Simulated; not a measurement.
# Band gap of Si2As4W (MoSi2N4-type monolayer) from density functionals to GW, part 2 of 2

Which level of theory is worth its cost for the gap of Si2As4W (MoSi2N4-type monolayer)?

Density functionals, hybrids and G0W0, plane waves, PAW. Known limits of the many-body steps: not at the basis limit; coarse mesh for a sheet; no spin-orbit coupling.

So far. Step 4 (HSE06 on the 6×6×1 mesh): The gap stands +0.28 eV against LDA. Step 5 (PBE0 on the 6×6×1 mesh): The gap stands +0.85 eV against LDA.

In doubt: masses and optical values from hybrid runs of this build are listed as unsure (step 7), which bears on the screening that GW takes from such a start.

### Step 6. G0W0@LDA, 6×6×1 mesh, 556 empty bands, screening to 65 eV, PAW set soft_1 files

Now the one-shot GW correction: screening in the RPA, then the self-energy of the levels asked for. This step takes PAW set soft_1 files.

This step: G0W0 on LDA, plane waves, PAW; PAW set soft_1.

File input.yaml:

```yaml
crystal:
  lattice:
    - [3.5515699494, 0.0, 0.0]
    - [-1.7757849747, 3.0757497995, 0.0]
    - [0.0, 0.0, 42.8]
  atoms:
    - { symbol: W, position: [0.0, 0.0, 0.5] }
    - { symbol: As, position: [0.3333333333, 0.6666666667, 0.5345136757] }
    - { symbol: As, position: [0.3333333333, 0.6666666667, 0.4654863243] }
    - { symbol: Si, position: [0.3333333333, 0.6666666667, 0.5886517272] }
    - { symbol: Si, position: [0.3333333333, 0.6666666667, 0.4113482728] }
    - { symbol: As, position: [0.6666666667, 0.3333333333, 0.6143724848] }
    - { symbol: As, position: [0.6666666667, 0.3333333333, 0.3856275152] }
  periodic: [true, true, false]
kpoints:
  mp_grid: { grid: [6, 6, 1] }
hamiltonian:
  xc: lda
  pseudopotentials: { kind: paw, paw: { folder: soft_1 }, xc_functional: pbe }
scf:
  occupations: { method: fixed }
  convergence: { dr2_threshold: 1.0e-10 }
gw:
  n_empty_bands: 556
  ecut_chi: 65.0
  qp_bands: [v2, c2]
  qp_kpoints: band_edges
  screening: { model: contour_deformation }
```

The run is started by

```bash
$ dft run input.yaml --threads 4 --pin off --max-ram 17510MiB --backend cpu --events-out ev --progress --plain --runs-dir out
```

Numbers of over 12 decimals in the logs are rounded to 6 here.

Output:

```text
[...]
Crystal: 7 atoms, lattice volume = 467.536 Å³
Basis set: ecut = 420 eV, 9017 PW (Γ)
Bands: 50, of which v1, the nominal top of the filled ones, is band 41 counted from 1 (40 counted from 0)
Symmetry: 12 space group operations
[...]
k-points: 7 of 36 (time reversal used)
[...]
5    43     -3.2964   -13.8767    -3.9837   -18.7739  0.6354    -2.6853    -2.3829  root ?
     6    40     -6.9061   -15.4489     1.7228   -13.5854  0.6659    -7.0501    -7.0468  root
     6    41     -4.8768   -18.2790     0.0785   -18.5508  0.6708    -4.5381    -4.5265  root
     6    42     -4.3741   -14.8146    -3.3414   -18.6148  0.6671    -3.7988    -3.9153  root ?
     6    43     -3.8122   -11.9340    -3.9285   -16.3405  0.6819    -3.2178    -3.3343  root ?
[key lines of the parts left out:]
SCF converged after 14 iterations
Free energy (F): -30442.722323 eV
Fermi energy:    -4.876832 eV
```

Elapsed: 16 min, on 4 threads of Arm Neoverse V1, shared host; peak memory 7.2 GiB.

This step gave:

```
bands summed                                 : 597
plane waves in the screening matrix          : 579
G0W0 gap on the mesh                         : 0.6112 eV
k of the valence top                         : 0.3333, 0.3333, 0
k of the conduction bottom                   : 0.3333, 0.3333, 0
starting gap on the mesh                     : 0.5027 eV
least direct G0W0 gap on the computed points : 0.6112 eV
```

The gap on the mesh goes from 0.50 eV to 0.61 eV, a correction of +0.11 eV. The program marks an edge row as in doubt. Between the two edge states, bare exchange in place of the xc potential would open the gap by 3.53 eV, and correlation takes back 3.42 eV.

### Step 7. G0W0@HSE06, 6×6×1 mesh, 258 empty bands, screening to 39 eV, PAW set soft_1 files

One-shot GW remembers its start. Another functional's orbitals and levels show by how much. Bands and cutoff are not those of the step before, so part of the change comes from them.

This step: G0W0 on HSE06, plane waves, PAW; PAW set soft_1.

Edit input.yaml of step 6 so:

```diff
@@ -17,10 +17,9 @@
 hamiltonian:
-  xc: lda
-  pseudopotentials: { kind: paw, paw: { folder: soft_1 }, xc_functional: pbe }
+  xc: hse06
+  pseudopotentials: { kind: paw, paw: { folder: soft_1 } }
 scf:
   occupations: { method: fixed }
-  convergence: { dr2_threshold: 1.0e-10 }
 gw:
-  n_empty_bands: 556
-  ecut_chi: 65.0
+  n_empty_bands: 258
+  ecut_chi: 39.0
   qp_bands: [v2, c2]
```

Output:

```text
[...]
Crystal: 7 atoms, lattice volume = 467.536 Å³
Basis set: ecut = 420 eV, 9017 PW (Γ)
Bands: 50, of which v1, the nominal top of the filled ones, is band 41 counted from 1 (40 counted from 0)
Symmetry: 12 space group operations
[...]
k-points: 7 of 36 (time reversal used)
[...]
1    43     -2.4228    -9.6771    -3.5062   -13.5705  0.7375    -2.0176    -2.0357  root
[...]
5    43     -2.7515   -13.4459    -3.7757   -17.6816  0.7721    -2.2275    -2.2917  root
     6    40     -7.3017   -15.4414     1.8906   -13.7465  0.7182    -7.1085    -7.1060  root
     6    41     -4.8689   -18.1591     0.4061   -18.2169  0.7237    -4.4157    -4.4050  root
     6    42     -4.0903   -14.7111    -2.7782   -18.0298  0.7206    -3.4998    -3.5497  root ?
     6    43     -3.2834   -11.6088    -3.4216   -15.4838  0.7325    -2.8025    -2.8300  root
[key lines of the parts left out:]
Free energy (F): -31088.820385 eV
Fermi energy:    -4.868938 eV
```

It took 12 min on 4 threads; peak memory 11 GiB; 46 min of CPU time.

This step gave:

```yaml
bands_summed: 299
plane_waves_in_the_screening_matrix: 241
g0w0_gap_on_the_mesh: 0.8553 eV
k_of_the_valence_top: 0.3333, 0.3333, 0
k_of_the_conduction_bottom: 0.3333, 0.3333, 0
starting_gap_on_the_mesh: 0.7786 eV
least_direct_g0w0_gap_on_the_computed_points: 0.8553 eV
```

Against the run with 6×6×1 mesh, 556 empty bands, screening to 65 eV, PAW set soft_1 files on LDA, the gap moves by +0.24 eV, while the start moved by +0.28 eV.

### Step 8. All levels together

Times are wall times on 4 threads of Arm Neoverse V1, shared host, good to a factor of about two. G0W0 rows are gaps on the mesh, lowered by the amount that the mesh misses the start's edges, a rough step that assumes the same correction there, and left as they are where G0W0 moved an edge. Each GW time includes its own self-consistent start, and the row with a band path holds that path's cost.

```
     level   mesh  empty bands, cutoff  gap (eV)  least direct gap (eV)     time
       LDA  6×6×1                    -      0.50                   0.50     15 s
   LDA+SOC  9×9×1                    -      0.23                   0.23  3.3 min
     HSE06  6×6×1                    -      0.78                   0.78    3 min
      PBE0  6×6×1                    -      1.35                   1.35  2.8 min
  G0W0@LDA  6×6×1           556, 65 eV      0.61                      -   16 min
G0W0@HSE06  6×6×1           258, 39 eV      0.86                      -   12 min
```

### Step 9. Summary of results

```json
{"LDA": "0.50 eV", "LDA+SOC": "0.23 eV", "HSE06": "0.78 eV", "PBE0": "1.35 eV", "G0W0@LDA": "0.61 eV (597 bands)", "G0W0@HSE06": "0.86 eV (299 bands)", "how G0W0 is read": "gap on the mesh, lowered by the amount that the mesh misses the start's edges, a rough step that assumes the same correction there", "known limits": "not at the basis limit; coarse mesh for a sheet; no spin-orbit coupling"}
```

The lowest rung within 0.25 eV of G0W0@LDA is LDA (0.50 eV). Of the functionals, LDA lies nearest G0W0@LDA (−0.11 eV), at 0.016 times its time. The G0W0 values span 0.24 eV over their starting points, which themselves span 0.28 eV; the highest and lowest are at different counts of bands, so the spread is not like for like. PBE0 lies 0.57 eV above HSE06, from the long-range exchange that HSE06 screens away. Spin-orbit coupling changes the LDA gap by −0.27 eV; only rows marked SOC hold it. The G0W0 rows differ in bands and cutoff, so their differences hold a basis part of either sign. Bands and cutoff are finite, so the gap is not at the basis limit. The miss can reach some tenths of an eV and take either sign; the mesh is an error of its own. Mesh or cutoff lie under what a gap needs, so these runs test behaviour and cost; their gaps are not to be quoted. The mesh in the plane is coarse for a sheet; gap and any exciton binding can still move on denser ones. The program marks a band-edge row as in doubt, so the gap is less sure than its digits.

[Paths, hosts, dates, memory and timing lines, banners, echoed tables and standing remarks are left out of the program output.]

[Logs are printed without paths, hosts, clocks, repeated set-up lines and the standing remarks that a program may print on its own settings, such as how far it seeks lower states.]

[Runs of the session that timed out or met a known fault of the program may be left out.]

[Cells called generated may have been cut or substituted from an entry of the Crystallography Open Database or the Materials Project.]

[Hosts, paths, dates, database ids (printed as entryN), source tags and the programs' standing remarks are cut or masked in the printed files.]
